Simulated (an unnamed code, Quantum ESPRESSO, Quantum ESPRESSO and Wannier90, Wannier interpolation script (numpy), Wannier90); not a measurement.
**free-standing square Re monolayer, spacing 3.069 A: anomalous Hall and Nernst conductivities from Wannier functions**

Aim: the intrinsic anomalous Hall and Nernst conductivities of free-standing square Re monolayer, spacing 3.069 A, and how far they are converged.

Calculated with Quantum ESPRESSO and Wannier90; PBEsol, plane waves, spinors with spin–orbit coupling; Wannier interpolation.

Report form: the programs' logs are mostly left out.

## Step 1: Set-up

The cell holds 1 atom: 1 Re. Cell: a = 3.069 Å, b = 3.069 Å, c = 14.000 Å, α = 90.0°, β = 90.0°, γ = 90.0°. model lattice. Vacuum lies along c.

 

## Step 2: SCF on spinors

Without spin–orbit coupling the anomalous Hall conductivity of a collinear magnet vanishes, so the run uses two-component states. It also sets the energy scale for the windows of the Wannier step. With the coupling on, the direction of the moments lowers the symmetry and decides which components may be finite.

Starting order: parallel moments, majority spin along (0.00, 0.00, 1.00).

scf.in

```
&control
  calculation = 'scf', prefix = 'w', outdir = './tmp', pseudo_dir = './pseudo'
/
&system
  ibrav = 0, nat = 1, ntyp = 1
  ecutwfc = 49
  occupations = 'smearing', smearing = 'fd', degauss = 0.003675
  nbnd = 29
  noncolin = .true., lspinorb = .true.
  starting_magnetization(1) = 0.100, angle1(1) = 0.0000, angle2(1) = 0.0000
/
&electrons
  conv_thr = 1e-09, mixing_beta = 0.7, mixing_mode = 'plain', electron_maxstep = 100
/
CELL_PARAMETERS angstrom
 3.06900000 0.00000000 0.00000000
 0.00000000 3.06900000 0.00000000
 0.00000000 0.00000000 14.00000000
ATOMIC_SPECIES
 Re 1.0 Re.upf
ATOMIC_POSITIONS crystal
 Re 0.00000000 0.00000000 0.50000000
K_POINTS automatic
 7 7 1 0 0 0
```

The run is started by

```bash
OMP_NUM_THREADS=1 mpirun -n 2 pw.x -nk 2 -in scf.in > scf.out
```

Wall time 28 s (2 MPI ranks of Arm Neoverse V1, shared host).

Read from the output:

- Fermi energy: -1.660 eV
- magnetization: 0, 0, 1.81 μB
- absolute magnetization: 1.83 μB

Spin moment in the sphere by atom:

| atom | x (μB) | y (μB) | z (μB) | size |
| --- | --- | --- | --- | --- |
| Re1 | 0.00 | 0.00 | 1.44 | 1.44 |

The run ends ferromagnetic, in the typed pattern.

## Step 3: Reference path

A path that lies mostly off the mesh serves as the test of the interpolation.

bands.in

```
&control
  calculation = 'bands', prefix = 'w', outdir = './tmp', pseudo_dir = './pseudo', verbosity = 'low'
/
&system
  ibrav = 0, nat = 1, ntyp = 1
  ecutwfc = 49
  occupations = 'smearing', smearing = 'fd', degauss = 0.003675
  nbnd = 29
  noncolin = .true., lspinorb = .true.
  starting_magnetization(1) = 0.100, angle1(1) = 0.0000, angle2(1) = 0.0000
/
&electrons
  conv_thr = 1e-09, mixing_beta = 0.7, mixing_mode = 'plain', electron_maxstep = 100, diago_full_acc = .true.
/
CELL_PARAMETERS angstrom
 3.06900000 0.00000000 0.00000000
 0.00000000 3.06900000 0.00000000
 0.00000000 0.00000000 14.00000000
ATOMIC_SPECIES
 Re 1.0 Re.upf
ATOMIC_POSITIONS crystal
 Re 0.00000000 0.00000000 0.50000000
K_POINTS crystal_b
4
 0.00000000 0.00000000 0.00000000 10
 0.00000000 0.50000000 0.00000000 10
 0.50000000 0.50000000 0.00000000 10
 0.00000000 0.00000000 0.00000000 10
```

The run is started by

```bash
OMP_NUM_THREADS=1 mpirun -n 2 pw.x -nk 2 -in bands.in > bands.out
```

It took 54 s on 2 MPI ranks.

## Step 4: States on the Wannier mesh

This interface needs every point of a uniform mesh, without symmetry, and many empty states for the outer window.

nscf.in

```
&control
  calculation = 'nscf', prefix = 'w', outdir = './tmp', pseudo_dir = './pseudo', verbosity = 'low'
/
&system
  ibrav = 0, nat = 1, ntyp = 1
  ecutwfc = 49
  occupations = 'smearing', smearing = 'fd', degauss = 0.003675
  nbnd = 89
  noncolin = .true., lspinorb = .true.
  starting_magnetization(1) = 0.100, angle1(1) = 0.0000, angle2(1) = 0.0000
  nosym = .true., noinv = .true.
/
&electrons
  conv_thr = 1e-09, mixing_beta = 0.7, mixing_mode = 'plain', electron_maxstep = 100, diago_full_acc = .true.
/
CELL_PARAMETERS angstrom
 3.06900000 0.00000000 0.00000000
 0.00000000 3.06900000 0.00000000
 0.00000000 0.00000000 14.00000000
ATOMIC_SPECIES
 Re 1.0 Re.upf
ATOMIC_POSITIONS crystal
 Re 0.00000000 0.00000000 0.50000000
K_POINTS crystal
25
 0.0000000000 0.0000000000 0.0000000000 0.04000000
 0.0000000000 0.2000000000 0.0000000000 0.04000000
 0.0000000000 0.4000000000 0.0000000000 0.04000000
 ... (the rest of the uniform mesh)
```

The run is started by

```bash
OMP_NUM_THREADS=1 mpirun -n 2 pw.x -nk 2 -in nscf.in > nscf.out
```

The job ended after 3.5 min (2 MPI ranks; 6.9 min of CPU time).

## Step 5: The interface to Wannier90

Overlaps between neighbouring points give spreads and the position operator; the spin matrices serve the spin current.

pw2wan.in

```
&inputpp
  outdir = './tmp', prefix = 'w', seedname = 'w'
  write_mmn = .true., write_amn = .true., write_spn = .true., spn_formatted = .true.
/
```

The run is started by

```bash
OMP_NUM_THREADS=1 mpirun -n 2 pw2wannier90.x -in pw2wan.in > pw2wannier90.out
```

Wall time 26 s (2 MPI ranks); 52 s of CPU time.

## Step 6: Subspace and localisation

Wannier90 first disentangles the subspace, then fixes the gauge.

w.win

```
num_wann = 18
num_bands = 81
exclude_bands = 1-8
dis_win_max = 23.99
dis_froz_max = 1.34
dis_num_iter = 200
dis_conv_tol = 1e-7
dis_mix_ratio = 0.8
num_iter = 200
conv_tol = 1e-6
conv_window = 4
num_print_cycles = 50
guiding_centres = true
spinors = true
spn_formatted = true
write_u_matrices = true
begin projections
f=0.000000,0.000000,0.500000:s;p;d
end projections
begin unit_cell_cart
ang
 3.06900000 0.00000000 0.00000000
 0.00000000 3.06900000 0.00000000
 0.00000000 0.00000000 14.00000000
end unit_cell_cart
begin atoms_frac
Re 0.00000000 0.00000000 0.50000000
end atoms_frac
mp_grid = 5 5 1
begin kpoints
 0.0000000000 0.0000000000 0.0000000000
 0.0000000000 0.2000000000 0.0000000000
 0.0000000000 0.4000000000 0.0000000000
 ... (the rest of the uniform mesh)
end kpoints
```

The run is started by

```bash
OMP_NUM_THREADS=1 mpirun -n 2 wannier90.x w > wannier90.out
```

Numbers from this step:

| Property | Result |
| --- | --- |
| gauge-invariant spread | 20.34 Å² |
| diagonal spread | 0.006305 Å² |
| off-diagonal spread | 5.134 Å² |
| total spread | 25.48 Å² |

## Step 7: Check of the interpolation

Before any sum the model is held against the path.

w.win

```
(the same file with)
geninterp = true
```

The run is started by

```bash
OMP_NUM_THREADS=1 postw90.x w > geninterp.out
```

Wannier model against the run's bands. The electronic bands at the labelled points (eV, zero at the Fermi level; # counts the bands kept):

| point | #4 | #5 | #6 | #7 | #8 | #9 | #10 | #11 |
| --- | --- | --- | --- | --- | --- | --- | --- | --- |
| Γ | -2.06 | -1.69 | -0.29 | 0.56 | 0.63 | 1.08 | 1.20 | 1.33 |
| halfway | -1.35 | -1.29 | -1.13 | -0.13 | 0.26 | 0.59 | 0.84 | 1.39 |
| X | -1.26 | -0.85 | -0.08 | 0.33 | 0.72 | 0.93 | 1.23 | 1.24 |
| halfway | -1.02 | -1.01 | -0.61 | -0.51 | -0.32 | 0.60 | 1.36 | 3.12 |
| M | -1.18 | -0.86 | -0.19 | -0.18 | 1.66 | 2.58 | 3.31 | 3.99 |
| halfway | -1.22 | -1.15 | -0.74 | -0.32 | -0.25 | 0.07 | 0.59 | 0.62 |
| Γ | -2.06 | -1.69 | -0.29 | 0.56 | 0.63 | 1.08 | 1.20 | 1.33 |

The same for DFT:

| point | #4 | #5 | #6 | #7 | #8 | #9 | #10 | #11 |
| --- | --- | --- | --- | --- | --- | --- | --- | --- |
| Γ | -2.06 | -1.69 | -0.29 | 0.56 | 0.63 | 1.08 | 1.20 | 1.33 |
| X | -1.25 | -0.84 | -0.08 | 0.33 | 0.72 | 0.96 | 1.23 | 1.27 |
| M | -1.18 | -0.85 | -0.18 | -0.17 | 1.66 | 2.60 | 3.33 | 3.87 |
| Γ | -2.06 | -1.69 | -0.29 | 0.56 | 0.63 | 1.08 | 1.20 | 1.33 |

Numbers from this step:

```
miss along the path near the Fermi energy, r.m.s.  : 0.0126 eV
miss along the path near the Fermi energy, largest : 0.066 eV
```

## Step 8: Hall conductivity by postw90

postw90 sums the same curvature point by point at zero temperature, here on a coarse mesh as a check of size and sign.

w.win

```
(the same file with)
berry = true
berry_task = ahc
berry_kmesh = 50 50 1
berry_curv_adpt_kmesh = 5
berry_curv_adpt_kmesh_thresh = 100
fermi_energy_min = -2.6598
fermi_energy_max = -0.6598
fermi_energy_step = 0.1
```

The run is started by

```bash
OMP_NUM_THREADS=1 mpirun -n 2 postw90.x w > ahc.out
```

T = 0 K, mesh [50, 50, 1]. Anomalous Hall conductivity, xy against shift of the Fermi energy, zero at the Fermi energy typed for the model:

| shift of the Fermi energy (eV) | anomalous Hall conductivity, xy (e²/h) |
| --- | --- |
| -1.000 | -0.268 |
| -0.900 | -1.52 |
| -0.800 | -2.57 |
| -0.700 | -1.79 |
| -0.600 | -0.16 |
| -0.500 | -0.064 |
| -0.400 | -0.235 |
| -0.300 | -1.45 |
| -0.200 | -1.94 |
| -0.100 | -2.51 |
| 0.000 | -3.20 |
| 0.100 | -3.22 |
| 0.200 | -2.72 |
| 0.300 | -1.62 |
| 0.400 | -1.08 |
| 0.500 | -1.03 |
| 0.600 | -0.478 |
| 0.700 | -0.444 |
| 0.800 | 0.834 |
| 0.900 | -0.219 |
| 1.000 | 0.167 |

The scan is centred on the Fermi energy typed for the model. At zero temperature and on this coarse mesh it is a rough check: at zero shift it gives -3.199 against -3.169 from the script's dense sum.

## Step 9: Interpolation on dense meshes

Now the model is summed over the zone. Several meshes show the convergence; the finer ones use the symmetry of the state to skip equivalent points.

A script takes Wannier90's subspace and gauge as they are, with no iterations of its own, and reads the exact spin matrices. Pairs of states closer than 0.02 eV are damped in the spin and orbital sums (the key broadening serves the optics alone). Meshes are rounded to multiples of the Wannier mesh, and the results are averaged over the point group, which imposes its zeros and equalities. The key l_leaves_out drops the listed p shells from the orbital operator. The cell holds 14.0 Å along the normal, vacuum included. Logs give S/cm of that cell; tables and results give the sheet's conductance, and components with a current or field along the normal have no meaning. The axis is that of the majority spin, which the programs print as a positive magnetization.

berry.in

```
seed = w
model = wannier90
reduce_mesh = true
fermi_energy = -1.65978
temperature = 200
threads = 2
electrons = 7
moments = 0.000 -0.000 1.443
meshes = 55 55 1  115 115 1  170 170 1
outer_window = -6.85 23.99
frozen_window = -6.85 1.34
l_leaves_out = 2  # p shells of the metals
broadening = 0.1
plane = -0.5 -0.5 -0.0  1 0 0  0 1 0
plane_points = 61
node_window = 0.2
node_mesh = 14
```

The run is started by

```bash
python berry.py berry.in
```

It took 5.5 s on 2 threads; peak memory 0.13 GiB.

The model follows the run's bands within 1.5 eV of the Fermi energy to 13 meV r.m.s. and 66 meV at worst, inside the 50 and 400 meV that were set as limits.

On the meshes from coarse to fine the Hall conductance at 200 K reads -3.168, -3.169 and -3.169 e²/h. The last step changes it by under 1 %, so at the Fermi energy the sum has settled for this model.

On the meshes from coarse to fine the spin Hall component z:xy at 200 K reads 1.130, 1.129 and 1.128 (hbar/e) e²/h. The last step changes it by under 1 %, so at the Fermi energy the sum has settled for this model.

T = 200 K, mesh [170, 170, 1]. The anomalous Hall conductivity, xy by shift of the Fermi energy, zero at the neutral filling:

| shift of the Fermi energy (eV) | anomalous Hall conductivity, xy (e²/h) |
| --- | --- |
| -1.50 | 1.44 |
| -1.40 | 1.44 |
| -1.35 | 1.08 |
| -1.25 | 0.693 |
| -1.20 | 0.859 |
| -1.10 | 1.83 |
| -1.00 | 0.43 |
| -0.95 | -0.824 |
| -0.85 | -2.05 |
| -0.75 | -2.19 |
| -0.70 | -1.91 |
| -0.60 | -0.514 |
| -0.55 | -0.169 |
| -0.45 | -0.619 |
| -0.35 | -0.718 |
| -0.30 | -1.00 |
| -0.20 | -1.76 |
| -0.10 | -2.48 |
| -0.05 | -2.89 |
| 0.00 | -3.17 |
| 0.05 | -3.31 |
| 0.10 | -3.27 |
| 0.20 | -2.82 |
| 0.30 | -1.92 |
| 0.35 | -1.57 |
| 0.45 | -1.17 |
| 0.55 | -0.823 |
| 0.60 | -0.688 |
| 0.70 | -0.233 |
| 0.75 | 0.399 |
| 0.85 | -0.12 |
| 0.95 | 0 |
| 1.00 | 0.089 |
| 1.10 | -0.169 |
| 1.20 | -0.778 |
| 1.25 | -0.54 |
| 1.35 | -0.107 |
| 1.40 | 0.016 |
| 1.50 | 0.18 |

T = 200 K, mesh [170, 170, 1]. The spin Hall conductivity, z:xy by shift of the Fermi energy, zero at the neutral filling:

| shift of the Fermi energy (eV) | spin Hall conductivity, z:xy ((hbar/e) e²/h) |
| --- | --- |
| -1.50 | -1.43 |
| -1.40 | -1.50 |
| -1.30 | -1.41 |
| -1.20 | -1.75 |
| -1.10 | -2.22 |
| -1.00 | -1.76 |
| -0.90 | -1.10 |
| -0.80 | -0.41 |
| -0.65 | 0.33 |
| -0.55 | 0.658 |
| -0.45 | 0.847 |
| -0.35 | 0.556 |
| -0.25 | 0.32 |
| -0.15 | 0.437 |
| -0.05 | 0.929 |
| 0.00 | 1.13 |
| 0.05 | 1.27 |
| 0.15 | 1.4 |
| 0.25 | 1.39 |
| 0.35 | 1.46 |
| 0.45 | 1.01 |
| 0.55 | 0.493 |
| 0.65 | 0.549 |
| 0.80 | 0.956 |
| 0.90 | 0.211 |
| 1.00 | 0.325 |
| 1.10 | 0.295 |
| 1.20 | 0.147 |
| 1.30 | 0.412 |
| 1.40 | 0.438 |
| 1.50 | 0.532 |

Sign(Ω) log10(1 + |Ω|/Å²), Ω along z of the filled states over k along [1.0, 0.0, 0.0] and k along [0.0, 1.0, 0.0].

Values, 12 rows by 16 columns, each cell a mean:
```
 0.02  0.05  0.37  0.53  0.17 -0.11 -0.32  0.95  0.95 -0.39 -0.11  0.18  0.54  0.38  0.06  0.02
 0.13  0.31  0.92  0.78  0.35  0.24 -0.10  1.18  1.18 -0.10  0.24  0.35  0.79  0.92  0.31  0.13
 0.54  0.71  1.00  0.22  1.01  0.82  0.37  0.19  0.19  0.38  0.82  1.01  0.23  1.00  0.70  0.54
 0.16  0.23  0.56  1.05  0.27  0.26  0.35  0.30  0.30  0.35  0.27  0.28  1.06  0.57  0.22  0.16
-0.44 -0.31  0.38  0.60  0.30  0.55  0.88  0.81  0.81  0.88  0.55  0.30  0.60  0.38 -0.31 -0.44
 0.62  1.04  0.57  0.16  0.25  0.65  0.93  0.77  0.77  0.92  0.65  0.25  0.16  0.55  1.04  0.62
 0.66  1.04  0.56  0.16  0.25  0.65  0.93  0.77  0.77  0.92  0.65  0.25  0.17  0.56  1.04  0.66
-0.42 -0.31  0.38  0.60  0.30  0.55  0.88  0.81  0.81  0.88  0.55  0.31  0.60  0.38 -0.32 -0.42
 0.17  0.23  0.57  1.06  0.28  0.27  0.35  0.30  0.30  0.35  0.27  0.28  1.06  0.57  0.23  0.17
 0.55  0.71  1.00  0.23  1.01  0.82  0.38  0.19  0.19  0.37  0.83  1.01  0.24  1.00  0.71  0.54
 0.14  0.31  0.92  0.78  0.34  0.23 -0.10  1.18  1.18 -0.11  0.24  0.35  0.79  0.92  0.32  0.14
 0.02  0.05  0.37  0.53  0.17 -0.11 -0.33  0.95  0.95 -0.39 -0.11  0.17  0.54  0.38  0.06  0.02
```
Columns: k along [1.0, 0.0, 0.0] from -0.5 to 0.5; rows upwards: k along [0.0, 1.0, 0.0] from -0.5 to 0.5.

## Step 10: A check by hand

The log gives -877.0 S/cm for a cell 14.00 Å high. A sheet's conductance is that value times the height: -877.0 S/cm × 14.00×10⁻⁸ cm = -12.277×10⁻⁵ S. One quantum is e²/h = 3.874×10⁻⁵ S, so the sheet carries -3.169 e²/h, whatever the vacuum.

## Step 11: What came out

```
state                                                     : ferromagnetic
anomalous Hall conductivity at 200 K, σ_xy                : -3.169 e²/h
anomalous Nernst conductivity at 200 K                    : 0.73 nA/K, in doubt
spin Hall conductivity z:xy (spin:current,field) at 200 K : 1.128 (hbar/e) e²/h
Wannier functions                                         : 18, miss along the path 13 meV r.m.s. near the Fermi energy
```

What this shows: At 200 K the intrinsic Hall conductivity of the sheet is -3.17 e²/h. The spin Hall conductivity z:xy is 1.13 (hbar/e) e²/h. In doubt: the Nernst value (not checked against a second model). A shift of the Fermi energy by ±0.1 eV moves the largest component between -3.31 and -2.48 e²/h. The curvature on the map reaches about 194 Å². In the results only the spin Hall component with the spin along the moments is given; where spin–orbit splittings are small, it also hangs on the damping of close pairs (0.02 eV here). Only the intrinsic part is computed; wherever there are carriers, scattering adds side-jump and skew parts of either sign. The typed magnetic state was kept; it was not shown to be the lowest, and a real sample may order otherwise. The atoms were not relaxed.

[Logs and program files are shortened in this print: banners, set-up blocks, solver, clock and traceback lines can be left out without a mark of their own.]

[Logs are printed without paths, hosts, clocks, repeated set-up lines and the standing remarks that a program may print on its own settings, such as how far it seeks lower states.]

[Hosts, paths, dates, database ids (printed as entryN), source tags and the programs' standing remarks are cut or masked in the printed files.]

[Where a cell is said to come from a database of computed structures, the database is the Materials Project.]

[Lattice constants of own cells that a recipe calls measured were typed without a cited source.]

[This study's Quantum ESPRESSO runs used version 7.5.]
